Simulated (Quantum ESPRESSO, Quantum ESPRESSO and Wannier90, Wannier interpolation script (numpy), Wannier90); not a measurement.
# 2H PtSe2 monolayer: spin Hall conductivity from Wannier functions

Wanted: a Wannier model of 2H PtSe2 monolayer with spin–orbit coupling and its spin Hall conductivity.

Calculated with Quantum ESPRESSO and Wannier90; PBE, plane waves, spinors with spin–orbit coupling; Wannier interpolation.

**1. The starting structure**

The cell holds 3 atoms: 1 Pt and 2 Se. Its edges and angles: a = 3.261 Å, b = 3.261 Å, c = 16.320 Å, α = 90.0°, β = 90.0°, γ = 120.0°. own sheet built from covalent radii, 13 A of vacuum; start for a relaxation. Vacuum lies along c.

 

**2. Coarse relaxation**

The built sheet is only a guess, so atoms and in-plane cell are relaxed first, cheaply: no spin–orbit coupling and a coarse mesh. The height of the cell is held.

File relax.in:

```
&control
  calculation = 'vc-relax', prefix = 'w', outdir = './tmp', pseudo_dir = './pseudo', forc_conv_thr = 2e-03, etot_conv_thr = 1e-5, nstep = 45
/
&system
  ibrav = 0, nat = 3, ntyp = 2
  ecutwfc = 77
  occupations = 'smearing', smearing = 'fd', degauss = 0.003675
/
&electrons
  conv_thr = 1e-09, mixing_beta = 0.4, electron_maxstep = 100
/
&ions
/
&cell
  cell_dofree = '2Dxy', press_conv_thr = 2.0
/
CELL_PARAMETERS angstrom
 3.2614400000 0.0000000000 0.0000000000
 -1.6307200000 2.8244900000 0.0000000000
 0.0000000000 0.0000000000 16.3200000000
ATOMIC_SPECIES
 Pt 1.0 Pt.upf
 Se 1.0 Se.upf
ATOMIC_POSITIONS crystal
 Pt 0.0000000000 0.0000000000 0.5000000000
 Se 0.3333333300 0.6666666700 0.6015829700
 Se 0.3333333300 0.6666666700 0.3984170300
K_POINTS automatic
 6 6 1 0 0 0
```

Command:

```console
$ OMP_NUM_THREADS=1 mpirun -n 4 pw.x -nk 4 -in relax.in > relax.out
```

The log of the run:

```text
[excerpt: banner, timings and solver notes left out]
Program PWSCF v.7.5 starts
     bravais-lattice index     =            0
     lattice parameter (alat)  =       6.1632  a.u.
     unit-cell volume          =    1014.5330 (a.u.)^3
     number of atoms/cell      =            3
     number of atomic types    =            2
     number of electrons       =        50.00
     number of Kohn-Sham states=           30
[...]
Called by electrons:
     Called by c_bands:
     Called by *egterg:
     Called by h_psi:
                                        0.00s GPU  (     824 calls)
     General routines
     Parallel routines
=------------------------------------------------------------------------------=
   JOB DONE.
=------------------------------------------------------------------------------=
=------------------------------------------------------------------------------=
   JOB DONE.
=------------------------------------------------------------------------------=
[key lines of the parts left out:]
!    total energy              =    -746.10589689 Ry
the Fermi energy is     1.9161 ev
convergence has been achieved in  12 iterations
```

It took 1.9 min on 4 MPI ranks of Arm Neoverse V2, shared host.

Over 10 geometries the lattice constant goes from 3.261 to 3.432 Å and the thickness between the outer atoms from 3.32 to 3.20 Å; the total force ends at 0.0031 eV/Å.

**3. Relaxation**

A finer mesh and a tighter force limit carry the relaxation on; a new start also renews the basis for the changed cell.

File relax.in:

```
&control
  calculation = 'vc-relax', prefix = 'w', outdir = './tmp', pseudo_dir = './pseudo', forc_conv_thr = 4e-04, etot_conv_thr = 1e-5, nstep = 45
/
&system
  ibrav = 0, nat = 3, ntyp = 2
  ecutwfc = 77
  occupations = 'smearing', smearing = 'fd', degauss = 0.003675
/
&electrons
  conv_thr = 1e-09, mixing_beta = 0.4, electron_maxstep = 100
/
&ions
/
&cell
  cell_dofree = '2Dxy', press_conv_thr = 0.5
/
CELL_PARAMETERS angstrom
 3.4324116882 0.0000000000 0.0000000000
 -1.7162058441 2.9725557182 0.0000000000
 0.0000000000 0.0000000000 16.3200000000
ATOMIC_SPECIES
 Pt 1.0 Pt.upf
 Se 1.0 Se.upf
ATOMIC_POSITIONS crystal
 Pt 0.0000000000 -0.0000000000 0.5000000000
 Se 0.3333333333 0.6666666667 0.5979873276
 Se 0.3333333333 0.6666666667 0.4020126724
K_POINTS automatic
 8 8 1 0 0 0
```

The log of the run:

```text
[excerpt: banner, timings and solver notes left out]
[banner, memory and clock lines left out]
     bravais-lattice index     =            0
     lattice parameter (alat)  =       6.4863  a.u.
     unit-cell volume          =    1123.6890 (a.u.)^3
     number of atoms/cell      =            3
     number of atomic types    =            2
     number of electrons       =        50.00
     number of Kohn-Sham states=           30
[...]
total   stress  (Ry/bohr**3)                   (kbar)     P=        4.49
   0.00005588   0.00000000   0.00000000            8.22        0.00        0.00
  -0.00000000   0.00005588   0.00000000           -0.00        8.22        0.00
  -0.00000000   0.00000000  -0.00002023           -0.00        0.00       -2.98
     XML data file, charge density, pseudopotentials, collected wavefunctions
                                        0.00s GPU  (    1180 calls)
                                        0.00s GPU  (    1180 calls)
[key lines of the parts left out:]
!    total energy              =    -746.11153380 Ry
the Fermi energy is     1.5851 ev
convergence has been achieved in  13 iterations
```

The job ended after 3 min (4 MPI ranks).

Over 10 geometries the lattice constant goes from 3.432 to 3.545 Å and the thickness between the outer atoms from 3.20 to 3.05 Å; the total force ends at 0.001 eV/Å.

**4. The state with spin–orbit coupling**

Without spin–orbit coupling the spin Hall conductivity of a non-magnetic crystal vanishes, so the run uses two-component states. It also sets the energy scale for the windows of the Wannier step.

File scf.in:

```
&control
  calculation = 'scf', prefix = 'w', outdir = './tmp', pseudo_dir = './pseudo'
/
&system
  ibrav = 0, nat = 3, ntyp = 2
  ecutwfc = 73
  occupations = 'smearing', smearing = 'fd', degauss = 0.003675
  nbnd = 59
  noncolin = .true., lspinorb = .true.
/
&electrons
  conv_thr = 1e-09, mixing_beta = 0.7, mixing_mode = 'TF', electron_maxstep = 100
/
CELL_PARAMETERS angstrom
 3.54544095 0.00000000 0.00000000
 -1.77272047 3.07044193 0.00000000
 0.00000000 0.00000000 16.32000000
ATOMIC_SPECIES
 Pt 1.0 Pt.upf
 Se 1.0 Se.upf
ATOMIC_POSITIONS crystal
 Pt -0.00000000 -0.00000000 0.50000000
 Se 0.33333333 0.66666667 0.59342497
 Se 0.33333333 0.66666667 0.40657503
K_POINTS automatic
 7 7 1 0 0 0
```

Command:

```console
$ OMP_NUM_THREADS=1 mpirun -n 4 pw.x -nk 4 -in scf.in > scf.out
```

The log of the run:

```text
[excerpt: banner, timings and solver notes left out]
[banner, memory and clock lines left out]
     bravais-lattice index     =            0
     lattice parameter (alat)  =       6.6999  a.u.
     unit-cell volume          =    1198.9136 (a.u.)^3
     number of atoms/cell      =            3
     number of atomic types    =            2
     number of electrons       =        50.00
     number of Kohn-Sham states=           59
     kinetic-energy cutoff     =      73.0000  Ry
     charge density cutoff     =     292.0000  Ry
     scf convergence threshold =      1.0E-09
     mixing beta               =       0.7000
     number of iterations used =            8  TF        mixing
     Exchange-correlation= PBE
                           (   1   4   3   4   0   0   0)
     Non magnetic calculation with spin-orbit
     celldm(1)=   6.699912  celldm(2)=   0.000000  celldm(3)=   0.000000
     celldm(4)=   0.000000  celldm(5)=   0.000000  celldm(6)=   0.000000
     crystal axes: (cart. coord. in units of alat)
               a(1) = (   1.000000   0.000000   0.000000 )
               a(2) = (  -0.500000   0.866025   0.000000 )
               a(3) = (   0.000000   0.000000   4.603095 )
     reciprocal axes: (cart. coord. in units 2 pi/alat)
               b(1) = (  1.000000  0.577350 -0.000000 )
               b(2) = (  0.000000  1.154701  0.000000 )
               b(3) = (  0.000000 -0.000000  0.217245 )
     PseudoPot. # 1 for Pt read from file:
     ./pseudo/Pt.upf
     Pseudo is Norm-conserving + core correction, Zval = 18.0
     Generated using ONCVPSP code by D. R. Hamann
     PseudoPot. # 2 for Se read from file:
     ./pseudo/Se.upf
     Pseudo is Norm-conserving + core correction, Zval = 16.0
     Generated using ONCVPSP code by D. R. Hamann
     atomic species   valence    mass     pseudopotential
     Pt               18.00     1.00000     Pt( 1.00)
     Se               16.00     1.00000     Se( 1.00)
     12 Sym. Ops. (no inversion) found
   Cartesian axes
     site n.     atom                  positions (alat units)
         1        Pt     tau(   1) = (   0.0000000   0.0000000   2.3015473  )
         2        Se     tau(   2) = (  -0.0000000   0.5773503   2.7315913  )
         3        Se     tau(   3) = (  -0.0000000   0.5773503   1.8715033  )
     number of k points=     8  Fermi-Dirac smearing, width (Ry)=  0.0037
                       cart. coord. in units 2pi/alat
        k(    1) = (   0.0000000   0.0000000   0.0000000), wk =   0.0204082
[... cut ...]
   -47.4941 -47.4921 -47.4879 -47.4850 -47.4785 -47.4783 -47.4473 -47.4352
   -46.6029 -46.6028 -46.6019 -46.6012 -46.5936 -46.5933 -46.5914 -46.5913
   -46.5907 -46.5896 -46.5871 -46.5856 -12.9546 -12.9411 -11.7814 -11.7776
    -4.4961  -4.4460  -4.0816  -3.9747  -3.5300  -3.5030  -3.1990  -3.1290
    -2.6194  -2.5494  -1.7438  -1.5878  -0.2234  -0.1991   0.8483   0.9348
     1.0989   1.2640   1.2823   1.5091   2.6463   2.8112   6.3330   6.3417
     6.7357   6.7753   7.0031
          k = 0.1429 0.4124 0.0000 ( 12629 PWs)   bands (ev):
   -97.2963 -97.2963 -62.5901 -62.5900 -47.7865 -47.7826 -47.5756 -47.5527
   -47.4939 -47.4920 -47.4912 -47.4860 -47.4773 -47.4763 -47.4591 -47.4333
   -46.6026 -46.6022 -46.6021 -46.6006 -46.5940 -46.5937 -46.5925 -46.5912
   -46.5902 -46.5894 -46.5872 -46.5846 -12.4514 -12.4152 -11.5458 -11.5361
    -4.8013  -4.7826  -4.2124  -4.0486  -3.7212  -3.5906  -3.3028  -3.1572
    -2.3652  -2.3031  -2.0765  -1.6318  -1.0019  -0.9369  -0.1965  -0.1506
     0.5999   0.8921   1.8201   1.9536   2.8120   2.9278   5.7050   5.7684
     7.4991   7.5154   7.9964
          k = 0.1429 0.5774 0.0000 ( 12647 PWs)   bands (ev):
   -97.2962 -97.2962 -62.5906 -62.5904 -47.7891 -47.7843 -47.5778 -47.5473
   -47.4943 -47.4934 -47.4928 -47.4872 -47.4764 -47.4752 -47.4639 -47.4327
   -46.6027 -46.6024 -46.6021 -46.6006 -46.5942 -46.5939 -46.5930 -46.5911
   -46.5901 -46.5895 -46.5870 -46.5841 -12.1958 -12.1460 -11.4312 -11.4185
    -5.0426  -5.0053  -4.4672  -4.3141  -3.7825  -3.6215  -3.1662  -3.0547
    -2.0357  -2.0118  -1.8735  -1.7610  -1.3824  -1.2036  -0.8851  -0.5655
     0.2838   0.8477   2.3081   2.3587   2.8045   2.8339   4.9470   5.0606
     7.7639   7.9792   8.5527
          k = 0.2857 0.4949 0.0000 ( 12665 PWs)   bands (ev):
   -97.2962 -97.2962 -62.5908 -62.5905 -47.7907 -47.7838 -47.5830 -47.5362
   -47.4948 -47.4946 -47.4931 -47.4846 -47.4776 -47.4756 -47.4747 -47.4283
   -46.6030 -46.6027 -46.6021 -46.6001 -46.5945 -46.5941 -46.5936 -46.5909
   -46.5901 -46.5891 -46.5879 -46.5837 -12.1518 -12.0787 -11.4018 -11.3832
    -4.7828  -4.7307  -4.5565  -4.5297  -3.6196  -3.3894  -3.0651  -2.9137
    -2.6531  -2.6344  -2.1094  -1.8120  -1.4246  -1.2194  -1.1048  -0.8175
     0.5208   1.1863   1.8856   2.0045   2.7512   2.8795   5.6731   5.7908
     6.7376   7.1155   8.9796
     the Fermi energy is     1.6537 ev
!    total energy              =    -746.46611756 Ry
     estimated scf accuracy    <          4.3E-10 Ry
     smearing contrib. (-TS)   =      -0.00114751 Ry
     internal energy E=F+TS    =    -746.46497005 Ry
     The total energy is F=E-TS. E is the sum of the following terms:
     one-electron contribution =   -2507.72595438 Ry
     hartree contribution      =    1248.37276239 Ry
     xc contribution           =    -144.40502331 Ry
     ewald contribution        =     657.29324526 Ry
     convergence has been achieved in  18 iterations
     XML data file, charge density, pseudopotentials, collected wavefunctions
                                        0.00s GPU  (     238 calls)
                                        0.00s GPU  (     238 calls)
```

Elapsed: 96 s, on 4 MPI ranks; 6.4 min of CPU time.

This step gave:

```
Fermi energy : 1.654 eV
```

The run, held to time reversal, converged; its Fermi energy lies at 1.65 eV on this program's zero.

**5. Reference path**

A path that lies mostly off the mesh serves as the test of the interpolation.

File bands.in:

```
&control
  calculation = 'bands', prefix = 'w', outdir = './tmp', pseudo_dir = './pseudo', verbosity = 'low'
/
&system
  ibrav = 0, nat = 3, ntyp = 2
  ecutwfc = 73
  occupations = 'smearing', smearing = 'fd', degauss = 0.003675
  nbnd = 59
  noncolin = .true., lspinorb = .true.
/
&electrons
  conv_thr = 1e-09, mixing_beta = 0.7, mixing_mode = 'TF', electron_maxstep = 100, diago_full_acc = .true.
/
CELL_PARAMETERS angstrom
 3.54544095 0.00000000 0.00000000
 -1.77272047 3.07044193 0.00000000
 0.00000000 0.00000000 16.32000000
ATOMIC_SPECIES
 Pt 1.0 Pt.upf
 Se 1.0 Se.upf
ATOMIC_POSITIONS crystal
 Pt -0.00000000 -0.00000000 0.50000000
 Se 0.33333333 0.66666667 0.59342497
 Se 0.33333333 0.66666667 0.40657503
K_POINTS crystal_b
4
 0.00000000 0.00000000 0.00000000 10
 0.50000000 -0.00000000 0.00000000 10
 0.33333333 0.33333333 0.00000000 10
 0.00000000 0.00000000 0.00000000 10
```

Command:

```console
$ OMP_NUM_THREADS=1 mpirun -n 4 pw.x -nk 4 -in bands.in > bands.out
```

The log of the run:

```text
[excerpt: banner, timings and solver notes left out]
[banner, memory and clock lines left out]
     bravais-lattice index     =            0
     lattice parameter (alat)  =       6.6999  a.u.
     unit-cell volume          =    1198.9136 (a.u.)^3
     number of atoms/cell      =            3
     number of atomic types    =            2
     number of electrons       =        50.00
     number of Kohn-Sham states=           59
     kinetic-energy cutoff     =      73.0000  Ry
     charge density cutoff     =     292.0000  Ry
     Exchange-correlation= PBE
[...]
-47.4952 -47.4952 -47.4853 -47.4853 -47.4772 -47.4772 -47.4359 -47.4359
   -46.6031 -46.6031 -46.6018 -46.6018 -46.5937 -46.5937 -46.5913 -46.5913
   -46.5884 -46.5884 -46.5878 -46.5878 -13.5096 -13.5096 -12.0522 -12.0522
    -4.9668  -4.9668  -3.7240  -3.7240  -3.1033  -3.1033  -2.9710  -2.9710
    -2.3812  -2.3812  -1.0270  -1.0270  -0.3147  -0.3147   2.0963   2.0963
     2.3721   2.3721   2.5128   2.5128   2.6428   2.6428   4.4778   4.4778
     5.9087   5.9087   6.0619
     XML data file, pseudopotentials, collected wavefunctions
                                        0.00s GPU  (     432 calls)
                                        0.00s GPU  (     432 calls)
```

Elapsed: 3.4 min, on 4 MPI ranks; 13 min of CPU time.

**6. States on the Wannier mesh**

This interface needs every point of a uniform mesh, without symmetry, and many empty states for the outer window.

File nscf.in:

```
&control
  calculation = 'nscf', prefix = 'w', outdir = './tmp', pseudo_dir = './pseudo', verbosity = 'low'
/
&system
  ibrav = 0, nat = 3, ntyp = 2
  ecutwfc = 73
  occupations = 'smearing', smearing = 'fd', degauss = 0.003675
  nbnd = 122
  noncolin = .true., lspinorb = .true.
  nosym = .true., noinv = .true.
/
&electrons
  conv_thr = 1e-09, mixing_beta = 0.7, mixing_mode = 'TF', electron_maxstep = 100, diago_full_acc = .true.
/
CELL_PARAMETERS angstrom
 3.54544095 0.00000000 0.00000000
 -1.77272047 3.07044193 0.00000000
 0.00000000 0.00000000 16.32000000
ATOMIC_SPECIES
 Pt 1.0 Pt.upf
 Se 1.0 Se.upf
ATOMIC_POSITIONS crystal
 Pt -0.00000000 -0.00000000 0.50000000
 Se 0.33333333 0.66666667 0.59342497
 Se 0.33333333 0.66666667 0.40657503
K_POINTS crystal
25
 0.0000000000 0.0000000000 0.0000000000 0.04000000
 0.0000000000 0.2000000000 0.0000000000 0.04000000
 0.0000000000 0.4000000000 0.0000000000 0.04000000
 ... (the rest of the uniform mesh)
```

Command:

```console
$ OMP_NUM_THREADS=1 mpirun -n 4 pw.x -nk 4 -in nscf.in > nscf.out
```

The log of the run:

```text
[excerpt: banner, timings and solver notes left out]
[banner, memory and clock lines left out]
     bravais-lattice index     =            0
     lattice parameter (alat)  =       6.6999  a.u.
     unit-cell volume          =    1198.9136 (a.u.)^3
     number of atoms/cell      =            3
     number of atomic types    =            2
     number of electrons       =        50.00
     number of Kohn-Sham states=          122
     kinetic-energy cutoff     =      73.0000  Ry
     charge density cutoff     =     292.0000  Ry
[...]
15.5562  15.5581  15.6311  15.6379  15.8833  15.8966  16.1793  16.1810
    16.7289  16.8017  17.5771  17.7465  17.8522  17.8946  18.3091  18.3147
    18.6186  18.6629  18.9643  19.0211  19.0880  19.1346  19.5826  19.6222
    20.7905  20.7956  21.1677  21.3055  21.4069  21.4261  21.6355  21.6496
    21.6849  21.7134
     the Fermi energy is     1.5810 ev
     (compare with:     1.6537 eV, computed in scf)
     XML data file, pseudopotentials, collected wavefunctions
                                        0.00s GPU  (     500 calls)
                                        0.00s GPU  (     500 calls)
```

Elapsed: 8.9 min, on 4 MPI ranks; 36 min of CPU time.

**7. The interface to Wannier90**

Overlaps between neighbouring points give spreads and the position operator; the spin matrices serve the spin current.

File pw2wan.in:

```
&inputpp
  outdir = './tmp', prefix = 'w', seedname = 'w'
  write_mmn = .true., write_amn = .true., write_spn = .true., spn_formatted = .true.
/
```

Command:

```console
$ OMP_NUM_THREADS=1 mpirun -n 4 pw2wannier90.x -in pw2wan.in > pw2wannier90.out
```

The log of the run:

```text
[excerpt: banner, timings and solver notes left out]
[banner, memory and clock lines left out]
     Reading nscf_save data
     ./tmp/w.save/
     IMPORTANT: XC functional enforced from input :
     Exchange-correlation= PBE
                           (   1   4   3   4   0   0   0)
     Any further DFT definition will be discarded
     Please, verify this is what you really want
     Reading collected, re-writing distributed wavefunctions
      Spin CASE ( non-collinear )
  Wannier mode is: standalone
  -----------------
  *** Reading nnkp
  -----------------
[...]
0.000000    0.000000    2.301547  2  1  1    1.000000
[... cut ...]
  *** Compute  A projections
  Number of local k points =       25
  AMN calculated
  ---------------
  *** Compute  M
  ---------------
  Number of local k points =       25
  MMN calculated
  ------------------
  *** Compute  Spin
  ------------------
  Number of local k points =       25
  SPIN calculated
  *** Orbital terms are not computed
  *** SHC terms are not computed
  ----------------
  *** Write bands
  ----------------
  *** Plot info is not printed
  *** Parity info is not printed
  ------------
  *** Stop pp
  ------------
     Internal routines:
     Internal routines:
```

Run time: 46 s. Hardware: 4 MPI ranks; 3.1 min of CPU time.

(Continued in part 2 of 3.)

[Logs and program files are shortened in this print: banners, set-up blocks, solver, clock and traceback lines can be left out without a mark of their own.]

[Logs are printed without paths, hosts, clocks, repeated set-up lines and the standing remarks that a program may print on its own settings, such as how far it seeks lower states.]

[Hosts, paths, dates, database ids (printed as entryN), source tags and the programs' standing remarks are cut or masked in the printed files.]

[Where a cell is said to come from a database of computed structures, the database is the Materials Project.]

[Lattice constants of own cells that a recipe calls measured were typed without a cited source.]
